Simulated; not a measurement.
# Gaps and forces of liquid ZrO2 at 3073 K (114 atoms) up the ladder of functionals, part 3 of 3

Wanted: a ladder of functionals for liquid ZrO2 at 3073 K (114 atoms) at one geometry.

Kohn-Sham DFT, PBE, PAW (set soft_2), plane waves.

The cell: 76 O and 38 Zr. The network of bonds at the start is that of the classical potential that made the cell. Sampling is at Γ alone, for a cell whose shortest periodic width is 12 Å.

So far. Step 5 (Functional LDA): Forces differ from the reference by 155 meV/Å r.m.s., 11 % of their size; the pressure by -8.5 GPa and the gap by -0.044 eV. It took 6.2 s and 14 cycles; the reference's time can't be set against it, since the two runs asked for unlike analyses. Step 6 (Functional PBE0): Forces differ from the reference by 218 meV/Å r.m.s., 16 % of their size; the pressure by -5.3 GPa and the gap by +1.8 eV.

### Step 7. Functional PBEsol

PBEsol restores the gradient expansion of exchange for slowly varying densities and usually gives shorter bonds in solids than PBE.

This step: Kohn-Sham DFT, PBEsol, PAW (set soft_2), plane waves.

File input.yaml:

```yaml
crystal:
  lattice:
    - [11.82667, 0.0, 0.0]
    - [0.0, 11.82667, 0.0]
    - [0.0, 0.0, 11.82667]
  atoms:
    [... the 114 atom lines of step 2 ...]
kpoints:
  mp_grid: { grid: [1, 1, 1] }
hamiltonian:
  xc: pbesol
scf:
  occupations: { method: fermi_dirac, width: 0.265 }
output:
  forces: true
  stress: true
  populations: true
  dos:
    method: { smearing: { sigma: 0.08 } }
    de: 0.1
    projected: { site_lists: { O: [O], Zr: [Zr] } }
  eigenvalues: true
```

Run with:

```console
> dft run input.yaml --threads 6 --pin off --max-ram 102400MiB --backend cuda --events-out ev --progress --plain --runs-dir out
```

Numbers of over 12 decimals in the logs are rounded to 6 here.

What it wrote:

```text
[...]
GPU FFT provider: cuFFT
GPU libraries: cuBLAS 13.8.2, cuFFT 12.4.0, cuSOLVER 12.3.4
Crystal: 114 atoms, lattice volume = 1654.198 Å³
Basis set: ecut = 420 eV, 32423 PW (Γ), exchange–correlation on 160×160×160 points (8 copies of the dense FFT grid, shifted against one another)
Bands: 609, of which v1, the nominal top of the filled ones, is band 456 counted from 1 (455 counted from 0)
Symmetry: 1 space group operations
[...]
k-points: 1
[...]
GPU buffer pool allocated for 512000 grid points (all kernels)
[...]
SCF iter   1: F=—  HF=-199652.095072 eV  |F-HF|=—  |Δ(HF+E_count)|=         —  Δρ=1.69e-2  dr2=4.69e0  ethr=1.77e-3  ⟨swp⟩=5.0  Hψ=2171  notcnv=0
[...]
SCF iter  14: F=—  HF=-199651.244452 eV  |F-HF|=—  |Δ(HF+E_count)|=   1.81e-7  Δρ=3.53e-6  dr2=2.64e-7  ethr=5.05e-11  ⟨swp⟩=2.0  Hψ=908  notcnv=0
SCF iter  15: F=-199651.244452 eV  HF=-199651.244452 eV  |F-HF|=1.76e-8  |Δ(HF+E_count)|=   7.23e-8  Δρ=1.13e-6  dr2=3.01e-8  ethr=1.10e-11  ⟨swp⟩=5.0  Hψ=2016  notcnv=0
SCF 1 converged in 15 iterations: F = -199651.244452 eV  dr2 = 3.01e-8
[...]
SCF converged after 15 iterations
Free energy (F): -199651.244452 eV
[...]
Internal energy: -199650.184210 eV  (E = F + TS)
E sigma→0 (E₀):  -199650.714331 eV
Entropy (-TS):   -1.060241 eV (-9.300 meV/atom)
Fermi energy:    9.094246 eV
[...]
Σ components = -199651.244452   (vs F -199651.244452, Δ=0.00e0)
--- Forces (eV/Å), atoms counted from 1 ---
  atom   1  O     -1.34828063     0.54517355     0.51467365
  atom   2  O     -0.08354626    -0.30097715     1.03033370
  atom   3  O     -1.88639593    -1.12409745     0.67968384
  atom   4  O      1.86332554     0.87523156     0.16183795
[...]
atom 114  Zr     1.55616571    -0.29271437    -2.32611490
  max |Σ_I F_I| component: 7.92e-5 eV/Å
--- Stress (GPa, compression-positive) ---
      -15.750019      -0.852020       0.558982
       -0.852020     -15.056669       1.162372
        0.558982       1.162372     -11.771365
  P = ⅓ Tr σ = -14.1927 GPa (-141.927 kbar)
--- Band table (eV) ---
[...]
--- Löwdin populations: 114 sites ---
  site symbol       q [e]
     0      O      6.7462
     1      O      6.5845
     2      O      6.6891
[...]
113     Zr     10.4912
  spilling = 0.004869 (of n_electrons = 912.000000)
```

Run time: 4 s. Hardware: 1 × NVIDIA H100 80GB HBM3 with 6 threads of AMD EPYC 7R13 (Zen 3), shared host; peak memory 1.2 GiB; 5.5 s of CPU time.

That memory is the host's; the program planned up to 5.3 GiB on the GPU.

Forces differ from the reference by 85 meV/Å r.m.s., 6.1 % of their size; the pressure by -4.7 GPa and the gap by -0.021 eV.

### Step 8. Functional B3LYP

B3LYP mixes in a fifth of exact exchange at all ranges, with LYP correlation.

This step: Kohn-Sham DFT, B3LYP, PAW (set soft_2), plane waves.

Edit input.yaml of step 7 so:

```diff
@@ -10,3 +10,3 @@
 hamiltonian:
-  xc: pbesol
+  xc: b3lyp
 scf:
```

What it wrote:

```text
[...]
GPU FFT provider: cuFFT
GPU libraries: cuBLAS 13.8.2, cuFFT 12.4.0, cuSOLVER 12.3.4
Crystal: 114 atoms, lattice volume = 1654.198 Å³
Basis set: ecut = 420 eV, 32423 PW (Γ), exchange–correlation on 160×160×160 points (8 copies of the dense FFT grid, shifted against one another)
Bands: 609, of which v1, the nominal top of the filled ones, is band 456 counted from 1 (455 counted from 0)
Symmetry: 1 space group operations
[...]
k-points: 1
[...]
GPU buffer pool allocated for 512000 grid points (all kernels)
[...]
SCF iter   1: F=—  HF=-202777.970736 eV  |F-HF|=—  |Δ(HF+E_count)|=         —  Δρ=2.03e-2  dr2=5.41e0  ethr=1.77e-3  ⟨swp⟩=6.0  Hψ=2683  notcnv=0
[...]
SCF iter   8: F=—  HF=-202776.808647 eV  |F-HF|=—  |Δ(HF+E_count)|=   3.89e-4  Δρ=1.38e-4  dr2=3.21e-4  ethr=1.49e-7  ⟨swp⟩=4.0  Hψ=1259  notcnv=0
SCF iter   9: F=-202776.808668 eV  HF=-202776.808691 eV  |F-HF|=2.24e-5  |Δ(HF+E_count)|=   4.36e-5  Δρ=6.67e-5  dr2=6.39e-5  ethr=3.52e-8  ⟨swp⟩=4.0  Hψ=1207  notcnv=0
SCF 1 stopped early in 9 iterations: F = -202776.808668 eV  dr2 = 6.39e-5
[...]
GPU FFT provider: cuFFT
GPU libraries: cuBLAS 13.8.2, cuFFT 12.4.0, cuSOLVER 12.3.4
[...]
GPU buffer pool allocated for 512000 grid points (all kernels)
[...]
Frozen-core exchange: fock
SCF iter   1: F=—  HF=-202862.805091 eV  |F-HF|=—  |Δ(HF+E_count)|=         —  Δρ=1.45e-2  dr2=6.73e0  ethr=7.01e-8  ⟨swp⟩=11.0  Hψ=4236  notcnv=0  reapply=1
[...]
SCF iter   8: F=—  HF=-202861.370502 eV  |F-HF|=—  |Δ(HF+E_count)|=   5.90e-4  Δρ=2.14e-4  dr2=9.56e-4  ethr=7.01e-8  ⟨swp⟩=5.0  Hψ=1402  notcnv=0
SCF iter   9: F=-202861.370277 eV  HF=-202861.370295 eV  |F-HF|=1.88e-5  |Δ(HF+E_count)|=   2.07e-4  Δρ=4.79e-5  dr2=8.20e-5  ethr=7.01e-8  ⟨swp⟩=3.0  Hψ=1293  notcnv=0
SCF 2 stopped early in 9 iterations: F = -202861.370277 eV  dr2 = 8.20e-5
[...]
hybrid outer 1: dexx = +4.766e-1 eV, tail = 2.03e-4 eV
GPU FFT provider: cuFFT
GPU libraries: cuBLAS 13.8.2, cuFFT 12.4.0, cuSOLVER 12.3.4
GPU buffer pool allocated for 512000 grid points (all kernels)
[...]
Frozen-core exchange: fock
SCF iter   1: F=—  HF=-202861.368868 eV  |F-HF|=—  |Δ(HF+E_count)|=         —  Δρ=4.11e-5  dr2=2.55e-5  ethr=1.11e-7  ⟨swp⟩=14.0  Hψ=2422  notcnv=0  reapply=1
[...]
SCF iter   6: F=—  HF=-202861.368866 eV  |F-HF|=—  |Δ(HF+E_count)|=   6.93e-8  Δρ=1.82e-6  dr2=6.42e-8  ethr=8.17e-12  ⟨swp⟩=8.0  Hψ=1743  notcnv=0  defer=19
SCF iter   7: F=-202861.368866 eV  HF=-202861.368866 eV  |F-HF|=3.61e-9  |Δ(HF+E_count)|=   1.29e-8  Δρ=5.88e-7  dr2=5.19e-9  ethr=6.72e-12  ⟨swp⟩=6.0  Hψ=1215  notcnv=0  defer=7
SCF 3 converged in 7 iterations: F = -202861.368866 eV  dr2 = 5.19e-9
[...]
Free energy (F): -202861.368867 eV
Frozen-core exchange: fock
[...]
Internal energy: -202861.275874 eV  (E = F + TS)
E sigma→0 (E₀):  -202861.322370 eV
Entropy (-TS):   -0.092993 eV (-0.816 meV/atom)
Fermi energy:    9.203583 eV
[...]
Σ components = -202861.368867   (vs F -202861.368867, Δ=0.00e0)
--- Forces (eV/Å), atoms counted from 1 ---
  atom   1  O     -1.44879844     0.40432305     0.69212335
  atom   2  O     -0.11644125    -0.30332669     1.12036719
  atom   3  O     -2.08439700    -1.15077415     0.70792889
  atom   4  O      2.06970156     1.00764759     0.22591731
[...]
atom 114  Zr     1.99267960    -0.45756914    -2.91890904
  max |Σ_I F_I| component: 1.17e-4 eV/Å
--- Stress (GPa, compression-positive) ---
      -12.124129      -0.962136       0.752627
       -0.962136     -11.321532       1.253410
        0.752627       1.253410      -7.756165
  P = ⅓ Tr σ = -10.4006 GPa (-104.006 kbar)
--- Band table (eV) ---
[...]
--- Löwdin populations: 114 sites ---
  site symbol       q [e]
     0      O      6.8460
     1      O      6.6744
     2      O      6.8030
[...]
113     Zr     10.2941
  spilling = 0.005049 (of n_electrons = 912.000000)
```

Wall time 83 s (1 × NVIDIA H100 80GB HBM3 with 6 threads); peak memory 6.9 GiB; 6.3 min of CPU time.

That memory is the host's; the program planned up to 6.6 GiB on the GPU.

Forces differ from the reference by 183 meV/Å r.m.s., 13 % of their size; the pressure by -0.91 GPa and the gap by +1.4 eV. It took 83 s and 25 cycles; the reference's time can't be set against it, since the two runs asked for unlike analyses.

### Step 9. What each setting buys

Each row is set against the plane-wave reference (Kohn-Sham DFT, PBE, PAW (set soft_2), plane waves; r.m.s. force component 1.39 eV/Å). Times are for 1 × NVIDIA H100 80GB HBM3 with 6 threads of AMD EPYC 7R13 (Zen 3), shared host. The reference's time includes grids, which some other runs skip.

```
                       run  Δ force, r.m.s. (meV/Å)  share of r.m.s. force (%)  Δ pressure (GPa)  Δ gap (eV)  cycles   time  host memory (GiB)  planned on the GPU (GiB)
                 reference                        -                          -                 -           -      11  4.1 s                1.2                       5.3
          functional HSE06                      212                       15.2             -5.24        1.04      25   79 s                6.9                       6.6
functional r2SCAN (500 eV)                      100                       7.20             -3.34       0.234      13  7.2 s                1.5                       6.2
            functional LDA                      155                       11.1             -8.55     -0.0442      14  6.2 s                1.2                       5.4
           functional PBE0                      218                       15.6             -5.26        1.77      24   81 s                6.9                       6.6
         functional PBEsol                     85.1                       6.10             -4.71     -0.0208      15    4 s                1.2                       5.3
          functional B3LYP                      183                       13.2            -0.913        1.37      25   83 s                6.9                       6.6
```

### Step 10. What the reference run shows

With the settings judged, the reference run is read for its physics.

Neighbours are counted within 3.02 Å (O-Zr).

Length of the force by element and coordination:

| element | coordination | atoms | mean length of the force (eV/Å) | spread | least | most |
| --- | --- | --- | --- | --- | --- | --- |
| O | all | 76 | 1.87 | 0.780 | 0.526 | 4.60 |
| O | 2 | 5 | 1.67 | 0.671 | 0.526 | 2.30 |
| O | 3 | 41 | 1.75 | 0.688 | 0.658 | 3.69 |
| O | 4 | 28 | 2.08 | 0.884 | 1.00 | 4.60 |
| O | 5 | 2 | 1.80 | 0.610 | 1.19 | 2.41 |
| Zr | all | 38 | 2.80 | 1.20 | 1.03 | 6.39 |
| Zr | 5 | 1 | 3.73 | 0 | 3.73 | 3.73 |
| Zr | 6 | 16 | 2.45 | 1.05 | 1.03 | 5.33 |
| Zr | 7 | 14 | 3.13 | 1.33 | 1.85 | 6.39 |
| Zr | 8 | 7 | 2.83 | 1.07 | 1.19 | 4.57 |

Löwdin charges by element and coordination (they lack the spilled electrons, 0.038 e an atom on average):

```
element  coordination  atoms  mean charge (e)  spread   least    most
      O           all     76           -0.673  0.0476  -0.784  -0.590
      O             2      5           -0.659  0.0388  -0.706  -0.594
      O             3     41           -0.669  0.0503  -0.784  -0.591
      O             4     28           -0.679   0.044  -0.780  -0.590
      O             5      2           -0.700  0.0388  -0.739  -0.661
     Zr           all     38             1.46  0.0575    1.36    1.55
     Zr             5      1             1.55       0    1.55    1.55
     Zr             6     16             1.47  0.0512    1.38    1.54
     Zr             7     14             1.44  0.0638    1.36    1.55
     Zr             8      7             1.46  0.0441    1.40    1.54
```

Density of states as counts of states in windows of 1 eV (from the Fermi level), total and the larger projections:

```
from (eV)  to (eV)  total   O p  Zr d   O s
      -18      -17   68.6   0.2   5.8  57.6
      -17      -16   30.2   0.1   2.1  26.4
      -16      -15    2.0   0.0   0.1   1.7
      -15       -8    0.0   0.0   0.0   0.0
       -8       -7    1.7   1.2   0.4   0.0
       -7       -6   35.2  24.7   8.5   0.3
       -6       -5   79.4  57.3  18.4   0.5
       -5       -4   97.5  74.9  18.2   0.8
       -4       -3   99.5  82.9  12.5   0.8
       -3       -2   89.2  78.6   7.7   0.6
       -2       -1   50.6  45.7   3.6   0.3
       -1        0    2.8   2.5   0.2   0.0
        0        1    4.6   0.6   3.6   0.1
        1        2   49.9   6.1  40.5   0.8
        2        3   84.9  11.0  67.1   2.0
        3        4   88.2  14.3  65.4   2.6
```

The curve was stored every 0.10 eV, coarse against its broadening of 0.08 eV, so these counts are rough.

Between -26 and -18 eV lie 51 more states.

The stored curve holds about 608 of the 912 electrons; the rest, give or take the few that broadening carries across the Fermi level, lie in deeper levels below its range.

The levels nearest the highest filled one (over half full), pooled over k-points and spins:

```csv
level less the highest filled one (eV),occupation
-0.408,1.98
-0.391,1.98
-0.343,1.97
-0.264,1.96
-0.220,1.96
0,1.91
1.70,0.065
1.77,0.05
1.82,0.042
1.90,0.031
1.92,0.028
2.00,0.021
```

Valence density in the ac plane at fractional y = 0.281, with atoms of O and Zr within 0.2 Å of it. It is the smooth field of the valence electrons, not physical close to the nuclei.

Ten even steps from '0' (0.0 e/Å³) to '9' (6.6 e/Å³), each cell a mean:
```
000134200000000011000000000027961
000000000000000244200000000013530
000000000000001355300013320000000
000000000000000122100014520000001
111100000000000000000001100000001
001000000000000000000000000000000
000000000000000000000000000035410
000000000000244200010000000148620
000000000001555411475100000012100
010000000001355201586100000000000
000000000000011000111000000000000
110000000000000000000000133100000
762000000000000001000000256200002
762000002551000136410000012100002
110000003883000169610000000001100
000000001331000023200000000001100
000000000000011100000000000000000
100000000000145410000000000000122
410000000000245410000000000000279
300000000000012100000000000000146
000000000000000000000000000000000
000000000000143100000000000000000
000124200000487200000000000000000
000269510000133100000000000002320
```
Columns run along a (11.8 Å), rows up along c (11.8 Å). Atoms in or near the plane, at fractional coordinates: O at (0.15, 0.01), O at (0.97, 0.21), O at (0.29, 0.40), O at (0.52, 0.40), O at (0.59, 0.61), O at (0.91, 0.97), O at (0.02, 0.45), Zr at (0.41, 0.63).

Electrostatic potential energy in the ac plane at fractional y = 0.281, with atoms of O and Zr within 0.2 Å of it. With pseudopotentials it is smooth inside the atoms' cores, unlike the true potential.

Values in eV, 13 rows by 16 columns, each cell a mean:
```
 11  11  -2  10  15  14   9 -11 -20   0  10   9   6   5 -29 -11
  5  12  15  15  15  13   6 -26 -36  -5   9 -15  -2   9   3  -3
  1   7  14  14  14  14  10   4   1   8  12   3   9  11   4  -5
  8  10  13  14  12   6  -6   0  10  13  13  11  12   3 -19   5
 -2   1  10  13  10 -13 -40 -30  -2 -21   3   9  10   5 -11   5
 -3   0  10  13  11  -2 -22 -12   3 -14   5  11  10  12  10   6
-17   5  11  13  12  11  10  10  10   9   8   8 -22  -1   9   3
-19   3   8  10 -24  -9  14   3 -29   0   9  11   4   3  -3  -2
  8   4   2   9  -2   3   5   2  -6  10  13  14  12   0 -14   0
  4   9   8  12  13   3 -31 -31   3  12  14  15  14  10   5 -11
 -2  13  13  14  13   6 -16 -17   6  12  14  14  14  14   9 -23
  8  11  13  14  14  11  -7   4  13  13  13  13  13  13  13  10
  8   5 -25   1  14  11 -20  -2  10  11  12  11   9  10  -1   4
```
Columns run along a (11.8 Å; values clipped at the 3rd and 97th percentile), rows up along c (11.8 Å). Atoms in or near the plane, at fractional coordinates: O at (0.15, 0.01), O at (0.97, 0.21), O at (0.29, 0.40), O at (0.52, 0.40), O at (0.59, 0.61), O at (0.91, 0.97), O at (0.02, 0.45), Zr at (0.41, 0.63).

Mean Löwdin charges: O -0.67, Zr +1.46 e (they miss 0.47 % of the electrons, so they add up to more than the cell's charge). The largest share in the top eV of filled states is O p (92 % of the projected weight), and in the lowest eV of empty states Zr d (83 % of the projected weight).

### Step 11. Structure statistics

Bonds and neighbours are counted at the geometry of the runs.

Density 4.70 g/cm³, 14.51 Å³ an atom.

Pair distribution functions g(r), in bins of 0.1 Å:

| r (Å) | total | O-O | O-Zr | Zr-Zr |
| --- | --- | --- | --- | --- |
| 1.75 | 0.00 | 0.00 | 0.00 | 0.00 |
| 1.85 | 0.12 | 0.00 | 0.26 | 0.00 |
| 1.95 | 0.79 | 0.00 | 1.78 | 0.00 |
| 2.05 | 2.31 | 0.00 | 5.21 | 0.00 |
| 2.15 | 2.02 | 0.00 | 4.56 | 0.00 |
| 2.25 | 2.25 | 0.18 | 4.88 | 0.00 |
| 2.35 | 0.98 | 0.57 | 1.65 | 0.00 |
| 2.45 | 1.02 | 0.98 | 1.30 | 0.00 |
| 2.55 | 1.15 | 1.60 | 0.98 | 0.00 |
| 2.65 | 1.04 | 1.49 | 0.85 | 0.00 |
| 2.75 | 1.15 | 2.17 | 0.42 | 0.00 |
| 2.85 | 1.18 | 1.97 | 0.68 | 0.00 |
| 2.95 | 0.96 | 1.78 | 0.32 | 0.21 |
| 3.05 | 0.76 | 1.41 | 0.20 | 0.39 |
| 3.15 | 0.85 | 1.42 | 0.32 | 0.73 |
| 3.25 | 0.96 | 1.34 | 0.35 | 1.90 |
| 3.35 | 1.12 | 1.71 | 0.24 | 2.26 |
| 3.45 | 0.65 | 0.54 | 0.34 | 2.30 |
| 3.55 | 0.80 | 0.80 | 0.54 | 1.89 |
| 3.65 | 0.96 | 0.96 | 0.51 | 2.74 |
| 3.75 | 0.94 | 1.04 | 0.59 | 1.95 |
| 3.85 | 0.90 | 0.92 | 0.71 | 1.59 |
| 3.95 | 0.76 | 0.67 | 0.70 | 1.39 |
| 4.05 | 1.11 | 1.08 | 0.97 | 1.78 |
| 4.15 | 1.24 | 1.06 | 1.25 | 1.90 |
| 4.25 | 1.01 | 0.86 | 1.14 | 1.11 |
| 4.35 | 1.11 | 0.72 | 1.52 | 1.06 |
| 4.45 | 1.03 | 0.90 | 1.31 | 0.46 |
| 4.55 | 0.95 | 0.70 | 1.30 | 0.53 |
| 4.65 | 1.05 | 0.89 | 1.31 | 0.67 |
| 4.75 | 1.01 | 0.69 | 1.42 | 0.64 |
| 4.85 | 1.14 | 1.03 | 1.45 | 0.39 |
| 4.95 | 0.89 | 0.76 | 1.14 | 0.37 |
| 5.05 | 0.93 | 0.89 | 1.08 | 0.50 |
| 5.15 | 1.08 | 1.00 | 1.29 | 0.62 |
| 5.25 | 1.08 | 1.04 | 1.22 | 0.66 |
| 5.35 | 0.95 | 1.05 | 0.95 | 0.58 |
| 5.45 | 0.97 | 1.12 | 0.81 | 0.98 |
| 5.55 | 1.02 | 1.04 | 1.11 | 0.59 |
| 5.65 | 0.97 | 1.10 | 0.84 | 0.98 |
| 5.75 | 1.02 | 1.05 | 0.96 | 1.10 |
| 5.85 | 1.08 | 1.25 | 0.91 | 1.06 |

Bonds by pair of elements; cutoffs follow the first minimum of g(r), held within bounds set by covalent radii, and pairs that aren't listed don't count as bonded:

| pair A-B | cutoff (Å) | bonds | mean length (Å) | spread (Å) | shortest (Å) | B about A | A about B |
| --- | --- | --- | --- | --- | --- | --- | --- |
| O-Zr | 3.02 | 255 | 2.29 | 0.259 | 1.87 | 3.35 | 6.71 |

How many atoms have how many bonded neighbours:

| element | mean | 2 | 3 | 4 | 5 | 6 | 7 | 8 |
| --- | --- | --- | --- | --- | --- | --- | --- | --- |
| O | 3.35 | 5 | 41 | 28 | 2 | 0 | 0 | 0 |
| Zr | 6.71 | 0 | 0 | 0 | 1 | 16 | 14 | 7 |

For some of the pairs, g(r) has its first main peak near 2.1 Å (O-Zr). By these cutoffs 54 % of O atoms have 3 and 42 % of Zr atoms have 6 bonded neighbours.

The surroundings of Zr109, which has 8 bonded neighbours where the commonest count for Zr is 6, nearest first, numbered as they follow in the input and with coordinates relative to it.

```csv
atom,x,y,z,distance (Å),bonds,Löwdin charge (e),Fx,Fy,Fz (eV/Å)
Zr109,0.00,0.00,0.00,0.00,8,1.42,-0.61,-0.60,2.63
O65,1.35,-1.45,0.36,2.01,3,-0.61,1.75,0.16,0.27
O18,-0.30,-0.18,-2.05,2.08,4,-0.69,0.74,-1.46,-1.63
O2,-0.56,1.67,1.20,2.13,3,-0.60,0.04,-0.26,1.07
O35,-0.77,-0.78,1.85,2.15,5,-0.74,-0.50,-0.71,0.81
O22,-1.95,0.94,-0.72,2.29,5,-0.66,-1.28,-1.37,1.52
O11,-0.86,-2.20,-0.21,2.37,4,-0.68,-2.06,-0.97,-0.75
O39,0.60,2.08,-1.08,2.43,4,-0.66,0.95,0.16,0.31
O50,2.51,0.01,-1.35,2.85,4,-0.66,0.28,1.30,-0.26
```

The column of bonds counts only the pairs O-Zr within 3.02 Å; other neighbours, such as metal atoms beside each other in a compound, aren't counted, and periodic images can show an atom twice.

### Step 12. What came out

```
free energy per atom                             : -1774.1424 eV/atom
pressure                                         : -9.487 GPa
r.m.s. force component                           : 1.394 eV/Å
gap (highest filled to lowest empty level) : 1.699 eV
wall time of the 7 DFT runs                      : 4.4 min
```

**Reading.** In order of size, the gap is 1.65 eV (LDA), 1.68 eV (PBEsol), 1.70 eV (PBE), 1.93 eV (r2SCAN), 2.74 eV (HSE06), 3.07 eV (B3LYP) and 3.47 eV (PBE0). Among the changes of functional, dispersion, potentials or spin set against this reference, functional PBE0 moves the forces most, by 218 meV/Å r.m.s. (16 %). The gap changes by +1.04 eV with HSE06.

The highest filled and lowest empty levels lie 1.70 eV apart (at Γ alone), but 5 levels are partly filled, by over 2 %, under the smearing. By these cutoffs 54 % of O atoms have 3 and 42 % of Zr atoms have 6 bonded neighbours.

What to keep in mind: The force components of 1.4 eV/Å r.m.s. reflect the temperature of the frame as well as the gap between the generating potential and DFT. The stress is far from hydrostatic: its diagonal is -11.0, -10.3, -7.1 GPa, compression counted positive. The classical run held zero pressure, yet DFT finds -9.5 GPa in this frame, which points to a density or bond lengths far off those of this functional.

Against the measurements quoted at the start:

| quantity | measured | this cell | difference | method of the measurement |
| --- | --- | --- | --- | --- |
| nearest Zr–O distance | 2.1 Å | 2.13 Å | +1.4 % | X-ray diffraction, T(r) |

The cell differs from the measured distances by up to 1.4 %. Distances of this cell are positions of the first main peak of g(r), or bond means where the peak is narrow; means over all bonds within a cutoff lie farther out for broad shells. The network comes from the model that made the cell; DFT did not move the atoms, so distances and counts test that model.

[Logs are printed without paths, hosts, clocks, repeated set-up lines and the standing remarks that a program may print on its own settings, such as how far it seeks lower states.]

[Hosts, paths, dates, database ids (printed as entryN), source tags and the programs' standing remarks are cut or masked in the printed files.]
